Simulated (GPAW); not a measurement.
# 1T-HgI2 monolayer: work function by functional and basis, part 2 of 3

Wanted: work functions and dipole of 1T-HgI2 monolayer, with the cost of each level. Where a layer proves gapped, the work function hangs on where the smearing puts the Fermi level, and the band edges take its place.

GPAW 26.7.0; GPAW, PAW setups; layer in a repeated cell with vacuum, relaxation of atoms and in-plane cell (the session's first sound run).

So far, upper work function (eV): step 3 (the slab's potential) 5.46.

**4. Self-consistent run: xc = "RPBE"**

Level of this step: GPAW, PAW setups; slab in vacuum (GPAW).

The same geometry under RPBE, to see how far the functional moves the levels against the vacuum.

run.py reads:

```python
import json
import numpy as np
from ase import Atoms
from gpaw import GPAW, PW

slab = Atoms(
    ['I', 'Hg', 'I'],
    positions=[
        [2.19421, 1.26683, 9.00000],
        [0.00000, 0.00000, 10.73992],
        [0.00000, 2.53365, 12.47983]],
    cell=[[4.38842, -0.0, 0.0], [-2.19421, 3.80049, 0.0], [0.0, 0.0, 21.4798]],
    pbc=[True, True, False])

slab.calc = GPAW(mode=PW(400), xc='RPBE', kpts={'size': (9, 9, 1), 'gamma': True},
                 occupations={'name': 'fermi-dirac', 'width': 0.05}, nbands='160%',
                 convergence={'density': 1e-05}, maxiter=200,
                 poissonsolver={'dipolelayer': 'xy'},
                 symmetry={'tolerance': 1e-3}, txt='slab.txt')
result = {}
energy = slab.get_potential_energy()
fermi = slab.calc.get_fermi_level()
v = slab.calc.get_electrostatic_potential().mean((0, 1)) - fermi
n = slab.calc.get_pseudo_density().mean((0, 1))
L = slab.cell[2, 2]
z = np.arange(len(v)) * L / len(v)
low, high = slab.positions[:, 2].min(), slab.positions[:, 2].max()
below, above = np.interp([low - 6.8, high + 6.8], z, v)
slopes = [np.interp(x, z, np.gradient(v, z)) for x in (low - 6.8, high + 6.8)]
eps = np.array([[slab.calc.get_eigenvalues(k, s) for k in range(len(slab.calc.get_ibz_k_points()))]
                for s in range(slab.calc.get_number_of_spins())]) - fermi
top, bottom = eps[eps < 0].max(), eps[eps > 0].min()
dipole = slab.get_dipole_moment()[2]
print(f'energy {energy:.4f} eV, Fermi level {fermi:.4f} eV, dipole {dipole:.5f} e A')
print(f'potential 6.8 A off the faces, from the Fermi level: lower {below:.4f} eV, upper {above:.4f} eV')
print(f'slope of the potential there: lower {slopes[0]:.5f}, upper {slopes[1]:.5f} eV/A')
print(f'nearest levels on the mesh: {top:.4f} and {bottom:.4f} eV')
print('magnetic moment', round(slab.get_magnetic_moment(), 3))
result.update(energy=energy, fermi=fermi, dipole=dipole, below=below, above=above, slopes=slopes, edges=[top, bottom],
              z=z.tolist(), v=v.tolist(), n=n.tolist(), positions=slab.positions.tolist(),
              forces=slab.get_forces(apply_constraint=False).tolist(), moments=slab.get_magnetic_moments().tolist())
json.dump(result, open('result.json', 'w'))
```

On the command line:

```sh
$ OMP_NUM_THREADS=1 OPENBLAS_NUM_THREADS=1 python run.py
```

The log of the run:

```text
energy -3.7964 eV, Fermi level -2.5697 eV, dipole 0.00057 e A
potential 6.8 A off the faces, from the Fermi level: lower 5.3669 eV, upper 5.3622 eV
slope of the potential there: lower -0.00005, upper 0.00005 eV/A
nearest levels on the mesh: -0.8187 and 0.8052 eV
magnetic moment 0.0
```

Elapsed: 30 s, on 1 thread of AMD EPYC 9R14 (Zen 4), shared host; peak memory 0.25 GiB.

This step gave:

```yaml
dipole_along_the_normal: 5.73e-4 e·Å
levels_nearest_the_fermi_level_on_the_mesh: -0.8187, 0.8052 eV from the Fermi level
upper_work_function: 5.362 eV
lower_work_function: 5.367 eV
upper_ionisation_energy: 6.181 eV
```

Table of electrostatic potential energy of an electron (without an applied field's), less the Fermi level, planar mean by z:

```
z (Å)  electrostatic potential energy of an electron (without an applied field's), less the Fermi level, planar mean (eV)
    0                                                                                                                5.36
    1                                                                                                                5.37
    2                                                                                                                5.37
    3                                                                                                                5.37
    4                                                                                                                5.37
    5                                                                                                                5.37
    6                                                                                                                5.36
    7                                                                                                                5.23
    8                                                                                                                2.83
    9                                                                                                               -12.2
   10                                                                                                               -1.65
   11                                                                                                               -6.97
   12                                                                                                               -5.50
   13                                                                                                               -3.55
   14                                                                                                                4.80
   15                                                                                                                5.33
   16                                                                                                                5.36
   17                                                                                                                5.36
   18                                                                                                                5.36
   19                                                                                                                5.36
   20                                                                                                                5.36
   21                                                                                                                5.36
```

The pseudo valence density, planar mean oscillates, so the rows of the table below give means over windows of 1 Å about each position, cut where the curve ends. Its maxima inside the range that stand out by 2 % of the span (Å: e/Å³): 8.6: 0.225, 10.7: 1.16, 12.9: 0.225. Its minima: 9.0: 0.115, 12.5: 0.115.

Pseudo valence density, planar mean against z; means over each step:

z (Å), pseudo valence density, planar mean (e/Å³) and a bar:
```
        5       0.00 
        6       0.00 
        7       0.01 
        8       0.12 #####
        9       0.18 #######
       10       0.40 ################
       11       0.76 ##############################
       12       0.23 #########
       13       0.17 #######
       14       0.04 #
       15       0.00 
       16       0.00 
       17       0.00
```

Force by atom:

```
atom  x (eV/Å)  y (eV/Å)  z (eV/Å)   size
  I1     0.000     0.000    -0.201  0.201
 Hg2     0.000     0.000     0.000  0.000
  I3     0.000     0.000     0.201  0.201
```

The highest filled level lies 0.819 eV under the Fermi level, so the ionisation energy from the upper face is 5.362 + 0.819 = 6.181 eV, against 6.242 eV in the base run.

**5. Self-consistent run: xc = "vdW-DF2"**

The same geometry under vdW-DF2, to see how far the functional moves the levels against the vacuum (the van der Waals functionals take revPBE setups).

Changes to run.py since step 4:

```diff
@@ -14,3 +14,3 @@
 
-slab.calc = GPAW(mode=PW(400), xc='RPBE', kpts={'size': (9, 9, 1), 'gamma': True},
+slab.calc = GPAW(mode=PW(400), xc='vdW-DF2', kpts={'size': (9, 9, 1), 'gamma': True},
                  occupations={'name': 'fermi-dirac', 'width': 0.05}, nbands='160%',
```

The log of the run:

```text
energy -377.9201 eV, Fermi level -2.9265 eV, dipole 0.00057 e A
potential 6.8 A off the faces, from the Fermi level: lower 5.8208 eV, upper 5.8162 eV
slope of the potential there: lower -0.00006, upper 0.00006 eV/A
nearest levels on the mesh: -0.7311 and 0.7199 eV
magnetic moment 0.0
```

It took 35 s on 1 thread; peak memory 0.47 GiB.

This step gave:

```yaml
levels_nearest_the_fermi_level_on_the_mesh: -0.7311, 0.7199 eV from the Fermi level
upper_work_function: 5.816 eV
lower_work_function: 5.821 eV
upper_ionisation_energy: 6.547 eV
```

The highest filled level lies 0.731 eV under the Fermi level, so the ionisation energy from the upper face is 5.816 + 0.731 = 6.547 eV, against 6.242 eV in the base run.

**6. Self-consistent run: xc = "LDA"**

The same geometry under LDA, to see how far the functional moves the levels against the vacuum.

Changes to run.py since step 5:

```diff
@@ -14,3 +14,3 @@
 
-slab.calc = GPAW(mode=PW(400), xc='vdW-DF2', kpts={'size': (9, 9, 1), 'gamma': True},
+slab.calc = GPAW(mode=PW(400), xc='LDA', kpts={'size': (9, 9, 1), 'gamma': True},
                  occupations={'name': 'fermi-dirac', 'width': 0.05}, nbands='160%',
```

The log of the run:

```text
energy -6.1665 eV, Fermi level -2.9529 eV, dipole 0.00058 e A
potential 6.8 A off the faces, from the Fermi level: lower 5.7203 eV, upper 5.7156 eV
slope of the potential there: lower -0.00005, upper 0.00005 eV/A
nearest levels on the mesh: -0.7236 and 0.7124 eV
magnetic moment 0.0
```

Wall time 27 s (1 thread); peak memory 0.23 GiB.

This step gave:

```yaml
dipole_along_the_normal: 5.80e-4 e·Å
levels_nearest_the_fermi_level_on_the_mesh: -0.7236, 0.7124 eV from the Fermi level
upper_work_function: 5.716 eV
lower_work_function: 5.720 eV
upper_ionisation_energy: 6.439 eV
```

The highest filled level lies 0.724 eV under the Fermi level, so the ionisation energy from the upper face is 5.716 + 0.724 = 6.439 eV, against 6.242 eV in the base run.

**7. OptPBE vdW: xc = "optPBE-vdW"**

The same geometry under optPBE-vdW, to see how far the functional moves the levels against the vacuum (the van der Waals functionals take revPBE setups).

Changes to run.py since step 6:

```diff
@@ -14,3 +14,3 @@
 
-slab.calc = GPAW(mode=PW(400), xc='LDA', kpts={'size': (9, 9, 1), 'gamma': True},
+slab.calc = GPAW(mode=PW(400), xc='optPBE-vdW', kpts={'size': (9, 9, 1), 'gamma': True},
                  occupations={'name': 'fermi-dirac', 'width': 0.05}, nbands='160%',
```

The log of the run:

```text
energy -50.8630 eV, Fermi level -2.8306 eV, dipole 0.00057 e A
potential 6.8 A off the faces, from the Fermi level: lower 5.6699 eV, upper 5.6652 eV
slope of the potential there: lower -0.00006, upper 0.00006 eV/A
nearest levels on the mesh: -0.7897 and 0.7765 eV
magnetic moment 0.0
```

It took 39 s on 1 thread; peak memory 0.47 GiB.

This step gave:

```
dipole along the normal                    : 5.72e-4 e·Å
levels nearest the Fermi level on the mesh : -0.7897, 0.7765 eV from the Fermi level
upper work function                        : 5.665 eV
lower work function                        : 5.670 eV
upper ionisation energy                    : 6.455 eV
```

The highest filled level lies 0.790 eV under the Fermi level, so the ionisation energy from the upper face is 5.665 + 0.790 = 6.455 eV, against 6.242 eV in the base run.

**8. Self-consistent run: xc = "revPBE"**

The same geometry under revPBE, to see how far the functional moves the levels against the vacuum.

Changes to run.py since step 7:

```diff
@@ -14,3 +14,3 @@
 
-slab.calc = GPAW(mode=PW(400), xc='optPBE-vdW', kpts={'size': (9, 9, 1), 'gamma': True},
+slab.calc = GPAW(mode=PW(400), xc='revPBE', kpts={'size': (9, 9, 1), 'gamma': True},
                  occupations={'name': 'fermi-dirac', 'width': 0.05}, nbands='160%',
```

The log of the run:

```text
energy -3.8648 eV, Fermi level -2.5771 eV, dipole 0.00057 e A
potential 6.8 A off the faces, from the Fermi level: lower 5.3647 eV, upper 5.3601 eV
slope of the potential there: lower -0.00005, upper 0.00005 eV/A
nearest levels on the mesh: -0.8124 and 0.7991 eV
magnetic moment 0.0
```

The job ended after 30 s (1 thread; peak memory 0.24 GiB).

This step gave:

| Quantity | Value |
| --- | --- |
| dipole along the normal | 5.73e-4 e·Å |
| levels nearest the Fermi level on the mesh | -0.8124, 0.7991 eV from the Fermi level |
| upper work function | 5.360 eV |
| lower work function | 5.365 eV |
| upper ionisation energy | 6.173 eV |

The highest filled level lies 0.812 eV under the Fermi level, so the ionisation energy from the upper face is 5.360 + 0.812 = 6.173 eV, against 6.242 eV in the base run.

**9. Real-space grid: mode = "fd"**

A real-space grid is a second complete basis, so it checks the plane-wave result.

Changes to run.py since step 8:

```diff
@@ -3,3 +3,3 @@
 from ase import Atoms
-from gpaw import GPAW, PW
+from gpaw import GPAW
 
@@ -14,3 +14,3 @@
 
-slab.calc = GPAW(mode=PW(400), xc='revPBE', kpts={'size': (9, 9, 1), 'gamma': True},
+slab.calc = GPAW(mode='fd', h=0.18, xc='PBE', kpts={'size': (9, 9, 1), 'gamma': True},
                  occupations={'name': 'fermi-dirac', 'width': 0.05}, nbands='160%',
```

The log of the run:

```text
energy -4.7225 eV, Fermi level -5.4549 eV, dipole 0.00038 e A
potential 6.8 A off the faces, from the Fermi level: lower 5.4573 eV, upper 5.4526 eV
slope of the potential there: lower -0.00000, upper 0.00000 eV/A
nearest levels on the mesh: -0.7882 and 0.7755 eV
magnetic moment 0.0
```

Wall time 81 s (1 thread); peak memory 0.59 GiB.

This step gave:

```yaml
dipole_along_the_normal: 3.84e-4 e·Å
levels_nearest_the_fermi_level_on_the_mesh: -0.7882, 0.7755 eV from the Fermi level
upper_work_function: 5.453 eV
lower_work_function: 5.457 eV
upper_ionisation_energy: 6.241 eV
```

The electrostatic potential energy of an electron (without an applied field's), less the Fermi level, planar mean by z:

z (Å), electrostatic potential energy of an electron (without an applied field's), less the Fermi level, planar mean (eV) and a bar from the least value:
```
        0        5.5 ##############################
        1        5.5 ##############################
        2        5.5 ##############################
        3        5.5 ##############################
        4        5.5 ##############################
        5        5.5 ##############################
        6        5.5 ##############################
        7        5.3 ##############################
        8        2.9 ##########################
        9      -12.1 
       10       -1.5 ##################
       11       -6.9 #########
       12       -5.4 ############
       13       -3.5 ###############
       14        4.9 #############################
       15        5.4 ##############################
       16        5.5 ##############################
       17        5.5 ##############################
       18        5.5 ##############################
       19        5.5 ##############################
       20        5.5 ##############################
       21        5.5 ##############################
```

The highest filled level lies 0.788 eV under the Fermi level, so the ionisation energy from the upper face is 5.453 + 0.788 = 6.241 eV, against 6.242 eV in the base run.

**10. Atomic orbitals: mode = "lcao"**

Atom-centred orbitals end a few angstrom from the surface, which tests how much the density's tail matters.

Changes to run.py since step 9:

```diff
@@ -14,4 +14,4 @@
 
-slab.calc = GPAW(mode='fd', h=0.18, xc='PBE', kpts={'size': (9, 9, 1), 'gamma': True},
-                 occupations={'name': 'fermi-dirac', 'width': 0.05}, nbands='160%',
+slab.calc = GPAW(mode='lcao', basis='dzp', h=0.18, xc='PBE', kpts={'size': (9, 9, 1), 'gamma': True},
+                 occupations={'name': 'fermi-dirac', 'width': 0.05}, nbands='120%',
                  convergence={'density': 1e-05}, maxiter=200,
```

The log of the run:

```text
energy -3.0750 eV, Fermi level -5.2048 eV, dipole 0.00039 e A
potential 6.8 A off the faces, from the Fermi level: lower 5.2072 eV, upper 5.2025 eV
slope of the potential there: lower -0.00000, upper -0.00000 eV/A
nearest levels on the mesh: -0.7975 and 0.7873 eV
magnetic moment 0.0
```

Elapsed: 20 s, on 1 thread; peak memory 0.3 GiB.

This step gave:

* dipole along the normal: 3.87e-4 e·Å
* levels nearest the Fermi level on the mesh: -0.7975, 0.7873 eV from the Fermi level
* upper work function: 5.202 eV
* lower work function: 5.207 eV
* upper ionisation energy: 6.000 eV

The highest filled level lies 0.798 eV under the Fermi level, so the ionisation energy from the upper face is 5.202 + 0.798 = 6.000 eV, against 6.242 eV in the base run.

(Continued in part 3 of 3.)

[Logs are printed without paths, hosts, clocks, repeated set-up lines and the standing remarks that a program may print on its own settings, such as how far it seeks lower states.]

[Hosts, paths, dates, database ids (printed as entryN), source tags and the programs' standing remarks are cut or masked in the printed files.]
